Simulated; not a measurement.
# Se_i (6-fold void) (0) in a 54-atom cell of CdSe (F-43m), part 2 of 2

How does the lattice of CdSe (F-43m) respond to Se_i (6-fold void) at charge 0, and which states lie at the filling edge? The model is a cell of 54 host atoms with 1 Se put in.

Plane-wave PAW DFT, r2SCAN and PBEsol; relaxation and single points of a defect supercell.

So far: Starting point; Relaxing the atoms, r2SCAN.

## Step 3: Single point

Level of this step: plane-wave PAW DFT, r2SCAN; single point of a neutral defect supercell on the structure relaxed with r2SCAN.

Defect states can disperse in a cell of this size, so the energy is taken again at a 2×2×2 shifted mesh, on the relaxed structure. This run also reports how far each state near the gap is spread.

The sampling is now a 2×2×2 shifted mesh.

q0.point/input.yaml reads:

```yaml
crystal:
  checkpoint: "../q0.relax.run"
  host: checkpoint
basis:
  ecutwfc: 500
  xc_grid: 2
hamiltonian:
  xc: r2scan
kpoints:
  mp_grid: { grid: [2, 2, 2], shift: [0.5, 0.5, 0.5] }
scf:
  occupations: { method: fermi_dirac, width: 0.01 }
  max_iter: 100
output:
  forces: true
  eigenvalues: true
  charged_corrections:
    epsilon: 8.42
    static_epsilon: 12.2
    defect_position: [0.708333, 0.208333, 0.875]
  eigenstates: { localisation: true }
  populations: true
  band_densities: [{ bands: [v1, v1] }, { bands: [c1, c1] }]
  write_density: true
  write_potential: true
  volumetric_format: npy
  elf: true
checkpoint:
  read: "../q0.relax.run"
  write: "../q0.point.run"
  compress: false
  write_wavefunctions: false
  write_every: 100000
```

Started as:

```
$ dft run input.yaml --threads 10 --pin off --max-ram 37683MiB --backend cuda --events-out ev --progress --plain --runs-dir out
```

Numbers of over 12 decimals in the logs are rounded to 6 here.

The log of the run:

```text
[...]
crystal.checkpoint: the structure is that of <dir>, a `relax` run, at its step 12: its result, under r2scan at a charge of 0 e; 55 atoms read, 0 with a starting moment; crystal.structure_sha256 for this input is
[...]
GPU FFT provider: cuFFT
GPU libraries: cuBLAS 13.8.2, cuFFT 12.4.0, cuSOLVER 12.3.4
Crystal: 55 atoms, lattice volume = 1557.952 Å³
Basis set: ecut = 500 eV, 39597 PW (Γ), exchange–correlation on 192×192×192 points (8 copies of the dense FFT grid, shifted against one another)
Bands: 593, of which v1, the nominal top of the filled ones, is band 494 counted from 1 (493 counted from 0)
Symmetry: 1 space group operations
[...]
k-points: 4 of 8 (time reversal used)
[...]
Stability of the state it starts from, as read at its close in the unpolarized treatment: not read negative (Ritz values of 1 − χ₀K, real part plus size of imaginary part, from 0.97 to 1.3, by its mixing steps under no symmetry)
[...]
GPU buffer pool allocated for 884736 grid points (all kernels)
[...]
SCF iter   7: F=-376667.956070 eV  HF=-376667.956070 eV  |F-HF|=1.93e-8  |Δ(HF+E_count)|=   7.13e-8  Δρ=2.14e-6  dr2=7.93e-8  dr2_τ=4.33e-9  ethr=1.01e-11  ⟨swp⟩=10.8  Hψ=18836  notcnv=0
SCF 1 converged in 7 iterations: F = -376667.956070 eV  dr2 = 7.93e-8
[...]
SCF converged after 7 iterations
Free energy (F): -376667.956070 eV
[...]
Internal energy: -376667.956070 eV  (E = F + TS)
E sigma→0 (E₀):  -376667.956070 eV
Fermi energy:    8.026987 eV
[...]
--- Forces (eV/Å), atoms counted from 1 ---
  atom   1  Cd    -0.03087675    -0.02123604    -0.01875533
  atom   2  Se     0.03821987     0.03078112     0.03047849
  [... 8 atoms left out ...]
  atom  11  Cd    -0.00716790    -0.05382946    -0.04653396
  [... 8 atoms left out ...]
  atom  20  Se     0.02616773     0.03147486     0.01048303
  [... 4 atoms left out ...]
  atom  25  Cd    -0.02200595    -0.02919560    -0.01611094
  [... 11 atoms left out ...]
  atom  37  Cd    -0.02265052    -0.02138983    -0.01433077
  atom  38  Se    -0.05969188    -0.25478101     0.26834877
  [... 3 atoms left out ...]
  atom  42  Se     0.04994615     0.03847092     0.03363529
  atom  43  Cd    -0.02684729    -0.04262027     0.01896829
  [... 3 atoms left out ...]
  atom  47  Cd    -0.01738568    -0.01496467    -0.00046872
  atom  48  Se     0.08545817    -0.05030896     0.10906115
  [... 6 atoms left out ...]
  atom  55  Se    -0.06015815     0.26160100    -0.26743241
  max |Σ_I F_I| component: 1.85e-3 eV/Å
--- Band table (eV) ---
[...]
[... further k-points left out ...]
--- Löwdin populations: 55 sites ---
  site symbol       q [e]
     0     Cd     18.7096
     1     Se     17.0769
  [... 8 atoms left out ...]
    10     Cd     18.7320
  [... 8 atoms left out ...]
    19     Se     17.0768
  [... 4 atoms left out ...]
    24     Cd     18.7310
  [... 11 atoms left out ...]
    36     Cd     18.7106
    37     Se     16.6537
  [... 3 atoms left out ...]
    41     Se     17.0691
    42     Cd     18.7363
  [... 3 atoms left out ...]
    46     Cd     18.7322
    47     Se     17.0577
  [... 6 atoms left out ...]
    54     Se     16.6530
  spilling = 0.004907 (of n_electrons = 988.000000)
--- Band densities, each state counted as filled ---
  window                                       electrons  max residual (eV)  cut levels
  bands: [v1, v1]                               2.000000             1.5e-9           0
  bands: [c1, c1]                               2.000000             2.1e-4           0
```

Wall time 13 s (1 × NVIDIA H100 80GB HBM3 with 10 threads of AMD EPYC 7R13 (Zen 3), shared host); peak memory 4 GiB.

In the SCF lines HF is the Harris–Foulkes energy and dr2 the Hartree energy of the density residual, in eV; the loop may stop once dr2 is under the threshold and the program's other checks hold. Hψ counts applications of the Hamiltonian.

Under r2SCAN at a 2×2×2 shifted mesh the largest force component on this structure is 0.27 eV/Å, so it isn't at rest in these settings.

States next to the filling edge at the first k-point, on the run's own zero (eigenstates.tsv). The participation number counts the atoms that a state is spread over, of 55; bands count from 0.

```
spin  band  energy (eV)  occupation  participation  largest share on  share
both   488        6.555        2.00           34.3              Se10   0.05
both   489        6.605        2.00           39.0              Se36   0.04
both   490        6.880        2.00           35.1               Se8   0.05
both   491        6.936        2.00           38.4              Se36   0.04
both   492        7.049        2.00            8.1              Se38   0.23
both   493        7.341        2.00            5.0              Se55   0.31
both   494        8.613        0.00           52.8               Cd3   0.02
both   495        9.723        0.00           45.6              Cd45   0.03
both   496        9.945        0.00           40.9              Cd27   0.06
both   497       10.021        0.00           36.9              Se38   0.05
both   498       10.070        0.00           37.5              Cd35   0.06
```

Under r2SCAN at the first k-point of a 2×2×2 shifted mesh, the highest filled state is spread over 5 of 55 atoms, and the lowest empty one, 1.27 eV above it, is spread over 53 of 55 atoms.

Valence electrons by atom (Löwdin), nearest atoms first, with the excess over far atoms of the same element, which can also hold differences between inequivalent host sites (the log counts sites from 0):

```
atom  distance from the centre (Å)  electrons  excess
Se55                          1.44     16.653  -0.431
Cd47                          2.54     18.732  -0.001
Cd37                          2.58     18.711  -0.023
Se48                          2.59     17.058  -0.026
Se42                          2.66     17.069  -0.014
Cd43                          2.90     18.736   0.003
Se38                          3.54     16.654  -0.430
Cd11                          3.96     18.732  -0.001
```

Smooth density of the highest filled band in the bc plane at fractional x = 0.708, through the centre, with atoms of Se and Cd within 0.45 Å of it.

Ten even steps from '0' (0.00 Å⁻³) to '9' (0.20 Å⁻³), each cell a mean:
```
0001389730000000000000000000000000000
0000136741000000000000000000000000000
0000001221000000000000000000000000000
0000000000000000000000000000000000000
0011000000000000000000000000000000000
0000000000000000000000000000000000000
0000000000000000000000000000000000000
0000000000000000000000000000000000000
0000000000000000000000000000000000000
0000000000000000000000000000000000000
0000000000000000000000000000000000000
0000000000000000000000000000000000000
0000000000000000000000000000000000000
0000000000000000000000000000000000000
0000000000000000000000000000000000000
0000000000000000000000000000000000000
0000000000000000000000000000000000000
0000000000000000000000000000000000000
0000000000000000000000000000000002332
4100000000000000000000000000000002588
7300000000000000000000000000000000268
3200000000000000000000000000011000012
0000000000000000000000000000001000000
0001354200000000000000000000000000000
```
Columns run along b (13.0 Å), rows up along c (13.0 Å). Atoms in or near the plane, at fractional coordinates: Se at (0.09, 0.42), Se at (0.42, 0.09), Cd at (0.33, 0.67), Se at (0.42, 0.74), Cd at (0.67, 0.32), Se at (0.75, 0.41), Cd at (0.67, 0.66), Se at (0.75, 0.74).

Smooth density of the lowest empty band in the bc plane at fractional x = 0.708, through the centre, with atoms of Se and Cd within 0.45 Å of it.

Ten even steps from '0' (0.01 × 1e-2 Å⁻³) to '9' (1.33 × 1e-2 Å⁻³), each cell a mean:
```
0010133210001111000000000001000000000
0010000122211111110000010001100000010
0000000122210000000000000000000000000
0000000011110000000000000000000000000
1233200001100134420000000244320000000
0244431001110135552001110145442001110
0013442001110013442001221013554100110
0000121000000000110001101100122100000
0000000001000011000002211111000000100
0000000000110011100001221112100000010
0000000000000000000000111111100000000
0111000000000011000000000000000000000
0244310000000134320000000124420000100
0144442001100034442000100035453001111
1012442101111002443100111002443100111
1100011000000000011000000000011000111
0000000000100011000000101001000011110
0000000000110011100000110001111112210
1100000000000000000000000000000112210
5631000000000011100000000011000000112
7962000000000134420000000134310000002
3420000000000024443000000024442000001
0000365200000002443100010002342000111
0001599510001100011000000000111000000
```
Columns run along b (13.0 Å), rows up along c (13.0 Å). Atoms in or near the plane, at fractional coordinates: Se at (0.09, 0.42), Se at (0.42, 0.09), Cd at (0.33, 0.67), Se at (0.42, 0.74), Cd at (0.67, 0.32), Se at (0.75, 0.41), Cd at (0.67, 0.66), Se at (0.75, 0.74).

ELF in the bc plane at fractional x = 0.708, through the centre, with atoms of Se and Cd within 0.45 Å of it. It is the smooth field of the valence electrons, not physical close to the nuclei.

Ten even steps from '0' (0.01) to '9' (0.84), each cell a mean:
```
6423899998324542235531356642356641356
4421489998522332111111124442111211124
2221125775212222110000122222210000012
7887521111125888753100146788763100135
8999985200137999998410147998998520136
7986798511125897689731125897679841113
3698899622332489889841232379889951232
4248999623565336899842465325899952356
6422566522467532366631367642356641246
4321112111134431111211134442111211123
2233210000122222210000122222210000012
7889863100147888864100146888764100025
8988898510147998998520147998898621124
5887689731125897689841125897679841122
2379889831332379889941232379889961233
4326899832455425889842455425899862245
3321356531356532256531357642245421123
3211111111123332111111124442110013564
9753100000123333320000122222110037899
9986200000257899875100146787752038999
9876310000147998898620147999997313799
7765444321124897679851125897689831246
2345678862122368889951222479889951222
4225889995234324788842355325899851355
```
Columns run along b (13.0 Å), rows up along c (13.0 Å). Atoms in or near the plane, at fractional coordinates: Se at (0.09, 0.42), Se at (0.42, 0.09), Cd at (0.33, 0.67), Se at (0.42, 0.74), Cd at (0.67, 0.32), Se at (0.75, 0.41), Cd at (0.67, 0.66), Se at (0.75, 0.74).

## Step 4: Single point, PBEsol

PBEsol on the same structure is run to see how far the result rests on the functional, though not on the errors that semilocal functionals share. This run also reports how far each state near the gap is spread.

q0.pbesol/input.yaml, as its differences from q0.point/input.yaml of step 3:

```diff
@@ -4,6 +4,6 @@
 basis:
-  ecutwfc: 500
+  ecutwfc: 420
   xc_grid: 2
 hamiltonian:
-  xc: r2scan
+  xc: pbesol
 kpoints:
@@ -26,6 +26,4 @@
   volumetric_format: npy
-  elf: true
 checkpoint:
-  read: "../q0.relax.run"
-  write: "../q0.point.run"
+  write: "../q0.pbesol.run"
   compress: false
```

The log of the run:

```text
[...]
GPU FFT provider: cuFFT
GPU libraries: cuBLAS 13.8.2, cuFFT 12.4.0, cuSOLVER 12.3.4
Crystal: 55 atoms, lattice volume = 1557.952 Å³
Basis set: ecut = 420 eV, 30467 PW (Γ), exchange–correlation on 180×180×180 points (8 copies of the dense FFT grid, shifted against one another)
Bands: 593, of which v1, the nominal top of the filled ones, is band 494 counted from 1 (493 counted from 0)
Symmetry: 1 space group operations
[...]
k-points: 4 of 8 (time reversal used)
[...]
GPU buffer pool allocated for 729000 grid points (all kernels)
[...]
SCF iter   1: F=—  HF=-372876.800149 eV  |F-HF|=—  |Δ(HF+E_count)|=         —  Δρ=4.53e-3  dr2=5.13e-1  ethr=1.77e-3  ⟨swp⟩=6.0  Hψ=8308  notcnv=0  defer=11
[...]
atom  48  Se     0.04953160     0.01852341     0.03820866
  [... 6 atoms left out ...]
  atom  55  Se    -0.10860188     0.10398136    -0.10329448
  max |Σ_I F_I| component: 8.40e-6 eV/Å
--- Band table (eV) ---
[...]
[... further k-points left out ...]
--- Löwdin populations: 55 sites ---
  site symbol       q [e]
     0     Cd     18.7664
     1     Se     17.0027
  [... 8 atoms left out ...]
    10     Cd     18.7857
  [... 8 atoms left out ...]
    19     Se     17.0027
  [... 4 atoms left out ...]
    24     Cd     18.7846
  [... 11 atoms left out ...]
    36     Cd     18.7675
    37     Se     16.6135
  [... 3 atoms left out ...]
    41     Se     16.9951
    42     Cd     18.7868
  [... 3 atoms left out ...]
    46     Cd     18.7859
    47     Se     16.9843
  [... 6 atoms left out ...]
    54     Se     16.6130
  spilling = 0.005473 (of n_electrons = 988.000000)
--- Band densities, each state counted as filled ---
  window                                       electrons  max residual (eV)  cut levels
  bands: [v1, v1]                               2.000000             1.4e-9           0
  bands: [c1, c1]                               2.000000             1.4e-4           0
[key lines of the parts left out:]
SCF converged after 9 iterations
Free energy (F): -372876.677132 eV
Fermi energy:    7.942830 eV
```

It took 10 s on 1 × NVIDIA H100 80GB HBM3 with 10 threads; peak memory 3.3 GiB.

Under PBEsol at a 2×2×2 shifted mesh the largest force component on this structure is 0.11 eV/Å, so it isn't at rest in these settings.

Under PBEsol at the first k-point of a 2×2×2 shifted mesh, the highest filled state is spread over 5 of 55 atoms, and the lowest empty one, 0.79 eV above it, is spread over 53 of 55 atoms.

Smooth density of the highest filled band in the bc plane at fractional x = 0.708, through the centre, with atoms of Se and Cd within 0.45 Å of it.

Ten even steps from '0' (0.00 Å⁻³) to '9' (0.20 Å⁻³), each cell a mean:
```
0001389730000000000000000000000000000
0000136741000000000000000000000000000
0000001221000000000000000000000000000
0000000000000000000000000000000000000
0011000000000000000000000000000000000
0000000000000000000000000000000000000
0000000000000000000000000000000000000
0000000000000000000000000000000000000
0000000000000000000000000000000000000
0000000000000000000000000000000000000
0000000000000000000000000000000000000
0000000000000000000000000000000000000
0000000000000000000000000000000000000
0000000000000000000000000000000000000
0000000000000000000000000000000000000
0000000000000000000000000000000000000
0000000000000000000000000000000000000
0000000000000000000000000000000000000
0000000000000000000000000000000002332
4100000000000000000000000000000002588
7300000000000000000000000000000000268
3200000000000000000000000000011000012
0000000000000000000000000000001000000
0001354200000000000000000000000000000
```
Columns run along b (13.0 Å), rows up along c (13.0 Å). Atoms in or near the plane, at fractional coordinates: Se at (0.09, 0.42), Se at (0.42, 0.09), Cd at (0.33, 0.67), Se at (0.42, 0.74), Cd at (0.67, 0.32), Se at (0.75, 0.41), Cd at (0.67, 0.66), Se at (0.75, 0.74).

## Step 5: Outcome

* charge: 0
* total moment: none, the run has no spin polarisation
* energy gained in the first finished relaxation of this state as set up: 3.90 eV, from the start as set up
* largest displacement from the places given at the start (r2SCAN): 1.43 Å
* neighbours of Se55 (r2SCAN): Se 2.47, Cd 2.57, Cd 2.83, Cd 2.84, Se 3.15, Se 3.65, Se 3.66 Å
* highest filled state at the first k-point (r2SCAN, 2×2×2 shifted mesh): spread over 5 of 55 atoms
* lowest empty state at the first k-point (r2SCAN, 2×2×2 shifted mesh): 1.27 eV above it, spread over 53 of 55 atoms
* highest filled state at the first k-point (PBEsol, 2×2×2 shifted mesh): spread over 5 of 55 atoms
* lowest empty state at the first k-point (PBEsol, 2×2×2 shifted mesh): 0.79 eV above it, spread over 53 of 55 atoms

What this shows: At charge 0 the cell relaxes by 3.90 eV from its start (a figure that depends in part on that start) in its first finished relaxation; after the last one (r2SCAN) atoms stand up to 1.43 Å from the places given at the start; at the first k-point (r2SCAN, 2×2×2 shifted mesh) the highest filled state is spread over 5 of 55 atoms and the lowest empty one lies 1.27 eV above it. The energy fell by 3.901 eV from the randomly displaced start; against the sites as typed, Se55 ends farthest off, by 1.43 Å, once the mean shift is taken out. Se55 ends 1.44 Å from where it was put, so the defect's name tells the start alone. Under r2SCAN at a 2×2×2 shifted mesh the largest force component on this structure is 0.27 eV/Å, so it isn't at rest in these settings. Keep in mind (r2SCAN results): r2SCAN makes the gap too small and tends to spread out bound carriers; spin–orbit coupling, which can matter with heavy atoms, is left out; force components of up to 0.27 eV/Å remain in a run at the final settings.

[Logs are printed without paths, hosts, clocks, repeated set-up lines and the standing remarks that a program may print on its own settings, such as how far it seeks lower states.]

[Hosts, paths, dates, database ids (printed as entryN), source tags and the programs' standing remarks are cut or masked in the printed files.]

[A defect's name tells the site on which it was built; relaxed atoms can leave that site.]

[For some hosts the program warned that the k-mesh of the response run may be too coarse for force constants and the static dielectric constant; such warnings are not shown here.]
